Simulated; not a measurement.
# Ti (P6_3/mmc): Migdal–Eliashberg transition temperature

What Tc do the phonons of Ti (P6_3/mmc) give, and how does it depend on μ*? The cell shown first is a relaxed one, from steps not shown here.

Method: DFT PBE, scalar-relativistic, plane waves, PAW.

## 1. The cell after earlier relaxation steps

Symmetry: P6_3/mmc, No. 194, hexagonal system. The conventional cell has a = 2.938 Å, b = 2.938 Å, c = 4.653 Å, α = 90.00°, β = 90.00°, γ = 120.00°. Nearest to Ti lie 12 Ti at 2.88 to 2.94 Å.

Structure file:

```cif
data_structure
_symmetry_space_group_name_H-M 'P6_3/mmc'
_symmetry_Int_Tables_number 194
_cell_length_a 2.9379
_cell_length_b 2.9379
_cell_length_c 4.6526
_cell_angle_alpha 90.000
_cell_angle_beta 90.000
_cell_angle_gamma 120.000
_cell_volume 34.78
loop_
_atom_site_label
_atom_site_type_symbol
_atom_site_symmetry_multiplicity
_atom_site_Wyckoff_symbol
_atom_site_fract_x
_atom_site_fract_y
_atom_site_fract_z
_atom_site_occupancy
Ti1 Ti 2 c 0.33333 0.66667 0.25000 1
```

## 2. Electron–phonon run: phonons taken to their low-smearing limit

The run that gives the couplings also evaluates McMillan's and Allen and Dynes's formulas and, where asked, the Eliashberg equations, over a range of μ*.

Contents of input.yaml:

```yaml
crystal:
  lattice:
    - [2.9378682699, 0.0, 0.0]
    - [-1.468934135, 2.5442685547, 0.0]
    - [0.0, 0.0, 4.6526367334]
  atoms:
    - { symbol: Ti, position: [0.3333333333, 0.6666666667, 0.25] }
    - { symbol: Ti, position: [0.6666666667, 0.3333333333, 0.75] }
kpoints:
  mp_grid: { grid: [12, 12, 9] }
hamiltonian:
  xc: pbe
scf:
  occupations: { method: methfessel_paxton, width: 0.2 }
output:
  eigenvalues: true
phonons:
  method: dfpt
  qmesh: [6, 6, 3]
  temperatures: { t_max: 1000, t_step: 50 }
  qpath:
    path:
      - [[0.0, 0.0, 0.0], [0.5, 0.0, 0.0], [0.33333333, 0.33333333, 0.0], [0.0, 0.0, 0.0], [0.0, 0.0, 0.5], [0.5, 0.0, 0.5], [0.33333333, 0.33333333, 0.5], [0.0, 0.0, 0.5]]
      - [[0.5, 0.0, 0.5], [0.5, 0.0, 0.0]]
    npoints: 6
  electrical_resistivity:
    mesh: [24, 24, 12]
    temperatures: [20.0, 50.0, 80.0, 100.0, 150.0, 200.0, 273.0, 300.0, 400.0, 500.0, 600.0, 800.0]
  superconductivity: { mesh: [24, 24, 12] }
  electron_occupations: {}
```

Launch:

```console
$ dft run input.yaml --threads 16 --pin off --max-ram 122880MiB --backend cuda --events-out ev --progress --plain --runs-dir out
```

Numbers of over 12 decimals in the logs are rounded to 6 here.

The program printed:

```text
Engine: dft, aarch64-unknown-linux-gnu
Pseudopotentials: kind: paw
Pseudopotential: Ti, paw, valence charge 12, recommended cutoff 420 eV (normal), Ti.paw
Functional definition: PBE
  parameter kappa = 0.804
  parameter beta = 0.066725
  exchange = pbe_x(kappa = kappa, mu = beta*pi^2/3)
  correlation = pbe_c(beta = beta)
[...]
Crystal: 2 atoms, lattice volume = 34.777 Å³
Basis set: ecut = 420 eV, 687 PW (Γ), exchange–correlation on 40×40×64 points (8 copies of the dense FFT grid, shifted against one another)
Bands: 16, of which v1, the nominal top of the filled ones, is band 12 counted from 1 (11 counted from 0)
Symmetry: 24 space group operations
k-points: 95 of 1296
Non-local potential: Ti, projectors of the file, l = 0: 3, l = 1: 2, l = 2: 3, l = 3: 1
PAW form: soft (Blöchl's): semilocal exchange-correlation on the pseudo side does not see the compensation charge
PAW one-centre angular grid: Ti, 590 points (default); XC on 64 Gauss nodes
Initial density: superposition of atomic densities (neutral atoms: chi_scale 0, normalization atom), corrected by the library's trained network
Initial wavefunctions: pseudopotential atomic-orbital guess
[...]
Functional: x = pbe(κ = 0.804, μ = 0.219515), c = pbe(β = 0.066725)
[...]
SCF iter   1: F=—  HF=-4999.331882 eV  |F-HF|=—  |Δ(HF+E_count)|=         —  Δρ=5.10e-3  dr2=4.44e-3  ethr=1.77e-3  ⟨swp⟩=5.0  Hψ=13790  notcnv=0
automatic band count: the SCF goes on with 20 bands, as 16 were too few: they end inside the smearing window of the response
preconditioner: auto → none  [metal: Δε(μ)=0.016 eV  Ē_g=4.133 eV  σ=0.200 eV  W_gap=0.07  n_scr=8 (ndim 8)  ℏωp=17.8 eV  f_vac=0.000  D(μ)=2.11/eV (n_scr^D=22)  sad-step TF]
SCF iter   2: F=—  HF=-4999.331383 eV  |F-HF|=—  |Δ(HF+E_count)|=   5.00e-4  S|Δr|=    0.00e0  Δρ=2.64e-3  dr2=1.37e-3  ethr=1.85e-5  ⟨swp⟩=1.0  Hψ=2660  notcnv=0
[...]
SCF iter   7: F=-4999.331579 eV  HF=-4999.331579 eV  |F-HF|=0.00e0  |Δ(HF+E_count)|=  1.18e-11  S|Δr|=    0.00e0  Δρ=3.66e-8  dr2=1.22e-13  ethr=1.00e-12  ⟨swp⟩=4.9  Hψ=6500  notcnv=0
SCF 1 converged in 7 iterations: F = -4999.331579 eV  dr2 = 1.22e-13
  greatest PAW one-centre occupation: 0.999 electrons in one spin orbital (limit 2), on the Ti atom at site 1 (counted from 0), in its partial waves of l = 0
[...]
NSCF: frozen V_eff on 95 k-points, pencils in batches of 32, up to order 80
[...]
NSCF: frozen V_eff on 95 k-points
[...]
DFPT response loops at q = (0, 0, 0) (fractional): preconditioner auto → Kerker (q_TF=auto, 2.565 Å⁻¹) (partly filled bands, converged f_vac=0.000); β = 1.00, the filter's whole step (`scf.mixing.beta` (0.50) is not read by the response loops under this deck's `scf.mixing.preconditioner`; to damp them name `kerker` or `kerker_dos`, under which they read `scf.mixing.beta`, and type it under 1.00, their step now; both keys bind the ground state too); Anderson in place of MSR1; while a model of the screening serves, it and β = 1 on shorter waves in the place of filter and β
[...]
NSCF: frozen V_eff on 95 k-points
[...]
DFPT response loops at q = (0, 0, 0.333333) (fractional): mixed as the last ones told, above
[...]
DFPT response loops at q = (0, 0.166667, 0) (fractional): mixed as the last ones told, above
[...]
DFPT response loops at q = (0, 0.166667, 0.333333) (fractional): mixed as the last ones told, above
[...]
DFPT response loops at q = (0, 0.333333, 0) (fractional): mixed as the last ones told, above
[...]
DFPT response loops at q = (0, 0.333333, 0.333333) (fractional): mixed as the last ones told, above
[...]
DFPT response loops at q = (0, -0.5, 0) (fractional): mixed as the last ones told, above
[...]
DFPT response loops at q = (0, -0.5, 0.333333) (fractional): mixed as the last ones told, above
[...]
DFPT response loops at q = (0.166667, 0.166667, 0) (fractional): mixed as the last ones told, above
[...]
DFPT response loops at q = (0.166667, 0.166667, 0.333333) (fractional): mixed as the last ones told, above
[...]
DFPT response loops at q = (0.166667, 0.333333, 0) (fractional): mixed as the last ones told, above
[...]
SCF 2 converged in 7 iterations: F = -4999.331579 eV  dr2 = 1.19e-13
[...]
SCF converged after 7 iterations
[...]
mean free path at 80 K (of a tensor a third of its trace): 22.6 nm by what each carries, 18.2 by the Fermi surface alone
  Hall coefficient in a weak field at 80 K (a third of the trace): 6.271e-11 m³/C (as a tensor it moves by 17.6 % between the two finest meshes); by each state's relaxation time: 3.879e-11 m³/C; by a constant relaxation time: -2.093e-11 m³/C
  mean free path at 100 K (of a tensor a third of its trace): 13.7 nm by what each carries, 11.6 by the Fermi surface alone
  Hall coefficient in a weak field at 100 K (a third of the trace): 3.239e-11 m³/C (as a tensor it moves by 13.2 % between the two finest meshes); by each state's relaxation time: 2.111e-11 m³/C; by a constant relaxation time: -2.127e-11 m³/C
  mean free path at 150 K (of a tensor a third of its trace): 6.78 nm by what each carries, 6.00 by the Fermi surface alone
  Hall coefficient in a weak field at 150 K (a third of the trace): 8.118e-12 m³/C (as a tensor it moves by 8.5 % between the two finest meshes); by each state's relaxation time: 6.795e-12 m³/C; by a constant relaxation time: -2.179e-11 m³/C
  mean free path at 200 K (of a tensor a third of its trace): 4.58 nm by what each carries, 4.10 by the Fermi surface alone
  Hall coefficient in a weak field at 200 K (a third of the trace): 1.321e-12 m³/C (as a tensor it moves by 6.5 % between the two finest meshes); by each state's relaxation time: 1.911e-12 m³/C; by a constant relaxation time: -2.213e-11 m³/C
  mean free path at 273 K (of a tensor a third of its trace): 3.16 nm by what each carries, 2.84 by the Fermi surface alone
  Hall coefficient in a weak field at 273 K (a third of the trace): -4.213e-12 m³/C (as a tensor it moves by 4.5 % between the two finest meshes); by each state's relaxation time: -2.865e-12 m³/C; by a constant relaxation time: -2.271e-11 m³/C
  mean free path at 300 K (of a tensor a third of its trace): 2.84 nm by what each carries, 2.55 by the Fermi surface alone
  Hall coefficient in a weak field at 300 K (a third of the trace): -5.964e-12 m³/C (as a tensor it moves by 3.8 % between the two finest meshes); by each state's relaxation time: -4.471e-12 m³/C; by a constant relaxation time: -2.298e-11 m³/C
  mean free path at 400 K (of a tensor a third of its trace): 2.08 nm by what each carries, 1.86 by the Fermi surface alone
  Hall coefficient in a weak field at 400 K (a third of the trace): -1.206e-11 m³/C (as a tensor it moves by 2.1 % between the two finest meshes); by each state's relaxation time: -1.021e-11 m³/C; by a constant relaxation time: -2.425e-11 m³/C
  mean free path at 500 K (of a tensor a third of its trace): 1.65 nm by what each carries, 1.46 by the Fermi surface alone
  Hall coefficient in a weak field at 500 K (a third of the trace): -1.774e-11 m³/C (as a tensor it moves by 1.1 % between the two finest meshes); by each state's relaxation time: -1.566e-11 m³/C; by a constant relaxation time: -2.578e-11 m³/C
  mean free path at 600 K (of a tensor a third of its trace): 1.37 nm by what each carries, 1.20 by the Fermi surface alone
  Hall coefficient in a weak field at 600 K (a third of the trace): -2.288e-11 m³/C (as a tensor it moves by 1.1 % between the two finest meshes); by each state's relaxation time: -2.063e-11 m³/C; by a constant relaxation time: -2.725e-11 m³/C
  mean free path at 800 K (of a tensor a third of its trace): 1.02 nm by what each carries, 0.889 by the Fermi surface alone
  Hall coefficient in a weak field at 800 K (a third of the trace): -3.055e-11 m³/C (as a tensor it moves by 2.3 % between the two finest meshes); by each state's relaxation time: -2.806e-11 m³/C; by a constant relaxation time: -2.861e-11 m³/C
  the resistivity times a path that all electrons share, by the Fermi surface of the deck's mesh alone (a third of the trace): 1.179e-15 Ω·m²
  not converged in the mesh (λ; λ_tr; the resistivity at 20 K by 24.45 %; the resistivity at 50 K by 11.84 %; the resistivity at 80 K by 4.13 %; the resistivity at 100 K by 2.63 %; the resistivity at 150 K by 2.75 %; the resistivity at 200 K by 2.42 %; the resistivity at 800 K by 2.33 %): between neighbouring meshes, the two finest first, λ moves by 2.26 % and 25.22 %, λ_tr by 1.40 % and 21.57 % and the resistivity by up to 24.45 % and 50.84 %; an estimate, no bound, puts it up to 9.0e-7 % above the Boltzmann equation's exact value after up to 7 iterations (at most 30 are made, fewer where the estimate is under 1.0e-6 % of each spin channel's own resistivity)
  vibrations of 108 cells: unjudged by the run; compare a larger repeat
  the changes of the potential over all sites missed a rigid shift's by 0.00 % (the site terms' by 0.00 %)
  the phonons at fermi_dirac 0.05 eV with the self-energy from electron–hole pairs on 24×24×12 points, each step in 2 parts for a fine mesh, relative to a high Fermi–Dirac smearing of 0.5291 eV (with one as wide about the Fermi level of the force constants' own smearing, their change differs by 2.6 % of the smaller change): λ moves by -3.2 % from that by Fourier interpolation alone
  a lower smearing would change λ by some 0.8 %
  at the force constants' own smearing the fine mesh and the k-points of their solves give squared frequencies that differ by 4.0 % of the larger at the most, at (0.3333, 0.3333, 0.3333)
--- Superconductivity: potentials and phonons of a 6×6×3 supercell, these at fermi_dirac 0.05 eV ---
           mesh         λ    ħω_log (meV)  μ* declared at (meV)
       24×24×12    0.5321          16.953               19.983
        12×12×6    0.5200          17.067               19.902
          6×6×3    0.6512          18.273               20.863
  λ by the species' shares of the modes' patterns: Ti 0.5321
  with the Fermi level up to 34.8 meV (the hardest mode) off, states and modes as they are: density of states 0.8562 to 1.0007 /eV of one spin and cell, λ 0.4949 to 0.6067
  transition temperature on the deck's mesh (K), isotropic and anisotropic, restricted to the Fermi surface (FSR) and over the full bandwidth (FBW), and the last with the density of states resolved in a narrower window:
        μ*   McMillan   Allen–Dynes      iso. FSR      iso. FBW    aniso. FSR    aniso. FBW  narrow window
      0.08      3.882         3.986         3.680         3.676         3.900         3.931          3.925
      0.10      3.025         3.099         2.783         2.780         3.006         3.030          3.024
      0.12      2.275         2.325         2.032         2.033         2.252         2.275          2.266
      0.13      1.941         1.983         1.709         1.713         1.927         1.949          1.939
      0.14      1.637         1.671         1.421         1.428         1.635         1.658          1.646
      0.16      1.115         1.136         0.944         0.956         1.146         1.169          1.155
      0.20      0.411         0.418         0.339         0.355         0.500         0.522          0.507
  isotope coefficients −∂ln Tc/∂ln M under μ* = 0.13, the force constants as they are, of the isotropic transitions restricted to the Fermi surface and over the full bandwidth: Ti 0.349 and 0.348
  gaps at the Fermi level over the full bandwidth under μ* = 0.1, 0.758 K: 0.275 to 0.580 meV
  gaps at the Fermi level over the full bandwidth under μ* = 0.13, 0.487 K: 0.157 to 0.383 meV
  gaps at the Fermi level over the full bandwidth under μ* = 0.16, 0.292 K: 0.081 to 0.237 meV
  not converged in the mesh (λ, the transition temperature): between neighbouring meshes, the two finest first, λ moves by 2.26 % and 25.22 % and the anisotropic transition temperature over the full bandwidth at μ* = 0.13 by 12.05 % and 164.96 %; converged means that the two finest part by at most 2.00 % and 5.00 %
  vibrations of 108 cells: unjudged by the run; compare a larger repeat
  the changes of the potential over all sites missed a rigid shift's by 0.00 % (the site terms' by 0.00 %)
  the phonons at fermi_dirac 0.05 eV with the self-energy from electron–hole pairs on 24×24×12 points, each step in 2 parts for a fine mesh, relative to a high Fermi–Dirac smearing of 0.5291 eV (with one as wide about the Fermi level of the force constants' own smearing, their change differs by 2.6 % of the smaller change): λ moves by -3.2 % from that by Fourier interpolation alone
  a lower smearing would change λ by some 0.8 %
  at the force constants' own smearing the fine mesh and the k-points of their solves give squared frequencies that differ by 4.0 % of the larger at the most, at (0.3333, 0.3333, 0.3333)
```

The job ended after 2.6 min (1 × NVIDIA GB200 with 16 threads of Arm Neoverse V2, shared host; peak memory 7.7 GiB).

This step gave:

- volume per atom: 17.39 Å³/atom
- metallic on mesh: yes
- gap on the k-mesh: 0 eV
- zero-point energy: 0.06723 eV/cell
- share of imaginary modes in the plain interpolation between solved wavevectors: 0
- highest frequency, solved or plainly interpolated: 281.9 cm⁻¹
- Debye temperature (second moment): 351 K
- resistivity at 300 K: 46.29 μΩ cm, mean of the axes
- coupling constant λ: 0.5321
- density of states at the Fermi level: 0.899 states/eV a spin and cell
- log mean phonon energy ħω_log: 16.95 meV
- transport coupling constant λ_tr: 0.5754, 0.5754, 0.6139 (xx, yy, zz)
- Drude plasma energy: 3.797, 3.797, 3.841 eV (xx, yy, zz)
- resistivity times mean free path: 12.51, 12.51, 10.34 × 10⁻¹⁶ Ω m² (xx, yy, zz)
- second-moment phonon energy ħω₂: 19.98 meV
- coupling λ by branch: 0.175, 0.115, 0.0565, 0.0668, 0.0606, 0.0588 (branches by rank of frequency)

Transition temperatures:

```tsv
μ*	McMillan Tc (K)	Allen–Dynes Tc (K)	isotropic Fermi-surface Tc (K)	isotropic full bandwidth Tc (K)	anisotropic Fermi-surface Tc (K)	anisotropic full bandwidth Tc (K)	anisotropic narrow window Tc (K)
0.08	3.88	3.99	3.68	3.68	3.9	3.93	3.93
0.1	3.03	3.1	2.78	2.78	3.01	3.03	3.02
0.12	2.27	2.33	2.03	2.03	2.25	2.27	2.27
0.13	1.94	1.98	1.71	1.71	1.93	1.95	1.94
0.14	1.64	1.67	1.42	1.43	1.64	1.66	1.65
0.16	1.12	1.14	0.944	0.956	1.15	1.17	1.16
0.2	0.411	0.418	0.339	0.355	0.5	0.522	0.507
```

[end of part 1 of 2]

[Logs are printed without paths, hosts, clocks, repeated set-up lines and the standing remarks that a program may print on its own settings, such as how far it seeks lower states.]

[Hosts, paths, dates, database ids (printed as entryN), source tags and the programs' standing remarks are cut or masked in the printed files.]
